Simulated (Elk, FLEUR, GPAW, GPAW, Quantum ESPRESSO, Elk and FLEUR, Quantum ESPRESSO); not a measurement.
# Do GPAW, Quantum ESPRESSO, Elk and FLEUR agree on the magnetism of MnS (Alabandite)?

Aim: run the same typed orders of MnS (Alabandite) in GPAW, Quantum ESPRESSO, Elk and FLEUR, with one cell, functional, mesh and smearing, and see how far moments and energies hang on the program.

Method: PBE with U = 4 eV on Mn, collinear spins, no spin–orbit coupling, Fermi–Dirac smearing of 0.05 eV, in GPAW, Quantum ESPRESSO, Elk and FLEUR.

## (1) The starting structure

The structure is cubic, space group Fm-3m (No. 225). Conventional cell: a = 5.224 Å, b = 5.224 Å, c = 5.224 Å, α = 90.00°, β = 90.00°, γ = 90.00°. Nearest to Mn lie 6 S at 2.61 Å. S has 6 Mn at 2.61 Å nearest. Farther neighbours and most contacts between anions are not listed.

## (2) GPAW (plane waves, PAW)

Plane waves with the program's own PAW setups, which fix its choice of frozen core and projectors.

File order1.py:

```python
import json
import numpy as np
from ase import Atoms
from ase.parallel import paropen, parprint
from gpaw import GPAW

atoms = Atoms(['Mn', 'S'],
    cell=[[0.0, 2.6118, 2.6118],
         [2.6118, 0.0, 2.6118],
         [2.6118, 2.6118, 0.0]],
    scaled_positions=[[0.0, 0.0, 0.0],
         [0.5, 0.5, 0.5]],
    pbc=True,
    magmoms=[4.5, 0.0])
atoms.calc = GPAW(mode={'name': 'pw', 'ecut': 550},
    xc='PBE',
    kpts={'size': (8, 8, 8), 'gamma': True},
    occupations={'name': 'fermi-dirac', 'width': 0.05},
    convergence={'density': 1e-05, 'energy': 1e-05},
    maxiter=200,
    setups={'Mn': ':d,4.0'},
    symmetry={'tolerance': 1e-4},
    txt='order1.txt')
e = atoms.get_potential_energy(force_consistent=True)
res = {'free_energy': e, 'energy_sigma0': atoms.get_potential_energy(), 'fermi_energy': atoms.calc.get_fermi_level()}
res['moments'] = atoms.get_magnetic_moments().tolist()
res['total'] = atoms.get_magnetic_moment()
parprint('site moments (muB):', np.round(res['moments'], 3))
parprint(f"total moment: {res['total']:.3f} muB")
parprint(f'free energy: {e:.6f} eV')
atoms.calc.write('order1.gpw')
with paropen('results.json', 'w') as f:
    json.dump(res, f)
```

The run is started by

```bash
OMP_NUM_THREADS=1 mpirun -n 4 gpaw python order1.py > order1.log
```

Numbers of over 12 decimals in the logs are rounded to 6 here.

What it wrote:

```text
site moments (muB): [4.509 0.084]
total moment: 5.000 muB
free energy: -14.266682 eV

--- order1.txt ---
Input parameters:
  mode=PW(ecut=550),
  convergence={'density': 1e-05, 'energy': 1e-05},
  kpts=MonkhorstPack(size=(8, 8, 8), gamma=True),
  maxiter=200,
  occupations=Occupations(name='fermi-dirac', width=0.05),
  setups={'Mn': ':d,4.0'},
  symmetry=Symmetry(tolerance=0.0001),
  xc=XC(name='PBE')

Diagonalizing LCAO Hamiltonian
Converting LCAO to pw mode

               S

       Mn

Atoms  # Å, Bohr magnetons
|   | symbol |        x |        y |        z |    initial magnetic moments |
|---|--------|----------|----------|----------|-----------------------------|
| 0 |     Mn | 0.000000 | 0.000000 | 0.000000 | ( 0.0000,  0.0000,  4.5000) |
| 1 |      S | 2.611800 | 2.611800 | 2.611800 | ( 0.0000,  0.0000,  0.0000) |

Number of symmetries: 48

BZ-sampling:
  Number of BZ points: 512
  Number of IBZ points: 29

  Monkhorst-Pack size: [8, 8, 8]
  Monkhorst-Pack shift: [0.0625, 0.0625, 0.0625]

Plane wave coefficients: 1056
Cutoff: 550.0 eV

Spin-components: 2 (collinear spins)
Bands:           17
Projectors:      11
Spin-degeneracy: 1
Datatype:        complex128

Parallelization:
  kpt:    4
  domain: 1
  band:   1

Density:
  Valence electrons: 21.0
  Components: 2
  Grid points: [20 20 20]
  Charge: 0.0  # |e|

Potential:
  Grid points: [20 20 20]

[... setups left out ...]
Reference energy: -42371.707970  # eV

convergence criteria:
- Maximum integral of absolute [dens]ity change: 1e-05 electrons / valence electron
- Maximum [total energy] change in last 3 cyles: 1e-05 eV / valence electron
[...]
|iter:  10|  -14.266677c| -7.73c| -5.03c|  +5.0000|

Converged in 10 steps
Energy contributions relative to reference atoms: (reference = -42371.707970)

Energy contributions:
  Kinetic:          27.802485
  Coulomb:         -23.030636
  Zero:              0.135734
  External:          0.000000
  Xc:              -19.174256
  Entropy:          -0.000008
  Spinorbit:         0.000000
  ----------------------------
  Free energy:     -14.266682
  Extrapolated:    -14.266677

dipole moment: (-11.415778, -11.415778, -11.415778)  # |e|*Ang

Total magnetic moment: (0.000000, 0.000000, 4.999974)

Local magnetic moments
|        x |        y |        z |
|----------|----------|----------|
| 0.000000 | 0.000000 | 4.508892 |  # Mn   0
| 0.000000 | 0.000000 | 0.084349 |  # S    1

Fermi level: 7.096
Eigenvalues  # (at kpt = [0.000, 0.000, 0.000])
| band index |      eig [eV] | occ [0-1] |      eig [eV] | occ [0-1] |
|------------|---------------|-----------|---------------|-----------|
|          0 |       -74.798 |     1.000 |       -69.726 |     1.000 |
|        ... |               |           |               |           |
|          3 |       -43.613 |     1.000 |       -38.651 |     1.000 |
|          4 |        -7.396 |     1.000 |        -7.132 |     1.000 |
|          5 |         1.654 |     1.000 |         5.448 |     1.000 |
|          6 |         1.654 |     1.000 |         5.448 |     1.000 |
[...]
|         13 |         8.659 |     0.000 |         9.763 |     0.000 |
|         14 |        15.242 |     0.000 |        17.410 |     0.000 |
|         15 |        15.242 |     0.000 |        17.410 |     0.000 |
|         16 |        15.242 |     0.000 |        17.410 |     0.000 |

Gap: 0.721 eV
Transition (v -> c):
  (s=0, k=28, n=12, [0.50, 0.50, 0.50]) -> (s=1, k=24, n=8, [0.50, 0.50, 0.00])
Direct/indirect transitions are different
Direct gap: 2.884 eV
Transition at: (s=0->1, k=9, n=12, [0.38, 0.25, 0.25])
```

Spin moment in the augmentation sphere by atom:

| atom | spin moment in the augmentation sphere (μB) |
| --- | --- |
| Mn1 | 4.51 |
| S2 | 0.08 |

The run ends ferromagnetic, with a net moment of 5.00 μB a cell.

## (3) Parallel start in Quantum ESPRESSO

Plane waves with published pseudopotentials, named in the input.

File pw.in:

```
&CONTROL
  calculation = 'scf'
  prefix = 'pwscf'
  outdir = './tmp'
  pseudo_dir = './pseudo'
  disk_io = 'nowf'
/
&SYSTEM
  ibrav = 0
  celldm(1) = 8
  nat = 2
  ntyp = 2
  ecutwfc = 40
  ecutrho = 280
  nbnd = 19
  occupations = 'smearing'
  smearing = 'fd'
  degauss = 0.00367493
  nspin = 2
  starting_magnetization(1) = 0.3
  starting_magnetization(2) = 0
/
&ELECTRONS
  conv_thr = 4d-09
  electron_maxstep = 150
  mixing_beta = 0.3
/
ATOMIC_SPECIES
Mn     54.9380 mn_pbe_v1.5.uspp.F.UPF
S      32.0600 s_pbe_v1.4.uspp.F.UPF
CELL_PARAMETERS alat
   0.0000000000000    0.6169483365372    0.6169483365372
   0.6169483365372    0.0000000000000    0.6169483365372
   0.6169483365372    0.6169483365372    0.0000000000000
ATOMIC_POSITIONS crystal
Mn      0.0000000000    0.0000000000    0.0000000000
S       0.5000000000    0.5000000000    0.5000000000
K_POINTS automatic
8 8 8 0 0 0
HUBBARD {ortho-atomic}
U Mn-3d 4.0000
```

The run is started by

```bash
OMP_NUM_THREADS=1 mpirun -n 4 pw.x -nk 4 -in pw.in > pw.out
```

What it wrote:

```text
Program PWSCF v.7.5 starts
     [... lines left out ...]
     number of atoms/cell      =            2
     [... lines left out ...]
     number of electrons       =        21.00
     number of Kohn-Sham states=           19
     kinetic-energy cutoff     =      40.0000  Ry
     charge density cutoff     =     280.0000  Ry
     scf convergence threshold =      4.0E-09
     [... lines left out ...]
     48 Sym. Ops., with inversion, found
     [... lines left out ...]
     number of k points=    29  Fermi-Dirac smearing, width (Ry)=  0.0037
     [... lines left out ...]
     iteration # 11     ecut=    40.00 Ry     beta= 0.30
     [... lines left out ...]
     Magnetic moment per site  (integrated on atomic sphere of radius R)
     atom   1 (R=0.254)  charge= 13.1455  magn=  4.5142
     atom   2 (R=0.254)  charge=  4.7371  magn=  0.1119
     [... lines left out ...]
     Tr[ns(  1)] (up, down, total) =   4.97277  0.25791  5.23068
     [... lines left out ...]
     the Fermi energy is    10.4713 ev
!    total energy              =    -235.32655466 Ry
     estimated scf accuracy    <          1.3E-09 Ry
     smearing contrib. (-TS)   =      -0.00000013 Ry
     [... lines left out ...]
     total magnetization       =     5.00 Bohr mag/cell
     absolute magnetization    =     5.00 Bohr mag/cell
     convergence has been achieved in  11 iterations
   JOB DONE.
```

Elapsed: 6.6 s, on 4 MPI ranks of Intel Xeon Platinum 8488C (Sapphire Rapids), shared host; peak memory 0.35 GiB; 26 s of CPU time.

Spin moment in the atom's sphere by atom:

| atom | spin moment in the atom's sphere (μB) |
| --- | --- |
| Mn1 | 4.51 |
| S2 | 0.11 |

The run ends ferromagnetic, with a net moment of 5 μB a cell, as in GPAW.

## (4) Elk: the parallel start

An all-electron run has no pseudopotential and relaxes the core; its errors come from the basis and the angular cutoffs instead.

File elk.in:

```
tasks
  0

xctype
  20

rgkmax
  7.0

nempty
  12

swidth
  0.001837

reducebf
  0.6

epsengy
  1e-05

maxscl
  100

lmaxi
  3

lmaxo
  10

lmaxapw
  10

spinpol
  .true.

sppath
  './'

avec
  0.00000000000 4.93558669230 4.93558669230
  4.93558669230 0.00000000000 4.93558669230
  4.93558669230 4.93558669230 0.00000000000

atoms
  2
  'Mn.in'
  1
  0.0000000000 0.0000000000 0.0000000000   0.000000 0.000000 -0.450000
  'S.in'
  1
  0.5000000000 0.5000000000 0.5000000000   0.000000 0.000000 0.000000

ngridk
  8 8 8

dft+u
  1 1
  1 2 0.146997 0.000000
```

The run is started by

```bash
OMP_NUM_THREADS=4 elk
```

What it wrote:

```text
┌─────────────────────────┐
│ Elk code version 11.2.3 │
└─────────────────────────┘

All units are atomic (Hartree, Bohr, etc.)

┌─────────────────────────────────────────────────┐
│ Ground-state run starting from atomic densities │
└─────────────────────────────────────────────────┘

Lattice vectors :
   0.000000000       4.935586692       4.935586692
   4.935586692       0.000000000       4.935586692
   4.935586692       4.935586692       0.000000000

Species : 1 (Mn)
 muffin-tin radius :    2.400000000
 atomic positions (lattice), magnetic fields (Cartesian) :
  1 :   0.00000000  0.00000000  0.00000000    0.00000000  0.00000000 -0.45000000

Species : 2 (S)
 muffin-tin radius :    2.200000000
 atomic positions (lattice), magnetic fields (Cartesian) :
  1 :   0.50000000  0.50000000  0.50000000    0.00000000  0.00000000  0.00000000

Total number of atoms per unit cell :    2
Total muffin-tin volume :    102.5080739
 ratio of muffin-tin to unit cell volume :   0.4262964577

Spin treatment :
 spin-polarised
 global magnetic field (Cartesian) :    0.000000000       0.000000000       0.000000000
 collinear magnetisation in z-direction

Number of Bravais lattice symmetries :   48
Number of crystal symmetries         :   48
Crystal has inversion symmetry
Real symmetric eigensolver will be used

k-point grid :      8     8     8
k-point offset :    0.000000000       0.000000000       0.000000000
k-point set is reduced with full crystal symmetry group
Total number of k-points :       29

Muffin-tin radius times maximum |G+k| :    7.000000000
 using average radius
Maximum |G+k| for APW functions       :    3.043478261
Maximum (1/2)|G+k|²                   :    4.631379962
Maximum |G| for potential and density :    12.00000000
[...]
Energies :
 Fermi                       :     0.235756
 sum of occupied eigenvalues :     -897.92540563590
 electron kinetic            :      1573.9547324742
 core electron kinetic       :      1441.6803071088
 Coulomb                     :     -3054.0395739820
 Coulomb potential           :     -2370.6763987387
 nuclear-nuclear             :     -248.75714354596
 electron-nuclear            :     -3246.6430041032
 Hartree                     :      441.36057366718
 Madelung                    :     -1868.7013746126
 xc potential                :     -100.80136963635
 xc effective B-field        :    -0.402369
 external B-field            :      0.000000
 exchange                    :     -76.349174588337
 correlation                 :     -1.739750
 DFT+U                       :     0.329982
 electron entropic           :    -0.62796758206906E-06
 total energy                :     -1557.8437849108
 (external B-field energy excluded from total)

Density of states at Fermi energy :   0.2324843228E-01
 (states/Hartree/unit cell)

Estimated indirect band gap :   0.2354306872E-01
 from k-point 5 to k-point 21
Estimated direct band gap   :   0.9760029513E-01
 at k-point 11

Charges :
 core                        :    20.00000000
 valence                     :    21.00000000
 interstitial                :    2.940356129
 muffin-tins (core leakage)
  species : 1 (Mn)
   atom 1                    :    23.44077860     ( -0.2246776045E-06)
  species : 2 (S)
   atom 1                    :    14.61886528     (  0.7082641928E-04)
 total in muffin-tins        :    38.05964387
 total calculated charge     :    40.99993324
 total charge                :    41.00000000
 error                       :   0.6676251346E-04

Moments :
 interstitial                :   0.2821166962
 muffin-tins
  species : 1 (Mn)
   atom 1                    :    4.615393268
  species : 2 (S)
   atom 1                    :   0.1024466505
 total in muffin-tins        :    4.717839918
 total moment                :    4.999956614

┌──────────────────────────────┐
│ Self-consistent loop stopped │
└──────────────────────────────┘

Wrote STATE.OUT
```

Spin moment in the muffin-tin sphere by atom:

| atom | spin moment in the muffin-tin sphere (μB) |
| --- | --- |
| Mn1 | 4.62 |
| S2 | 0.10 |

The run ends ferromagnetic, with a net moment of 5.00 μB a cell, as in GPAW.

(Part 1 of 2 ends here.)

[Logs and program files are shortened in this print: banners, set-up blocks, solver, clock and traceback lines can be left out without a mark of their own.]

[Logs are printed without paths, hosts, clocks, repeated set-up lines and the standing remarks that a program may print on its own settings, such as how far it seeks lower states.]

[Hosts, paths, dates, database ids (printed as entryN), source tags and the programs' standing remarks are cut or masked in the printed files.]

[Where a cell is said to come from a database of computed structures, the database is the Materials Project.]
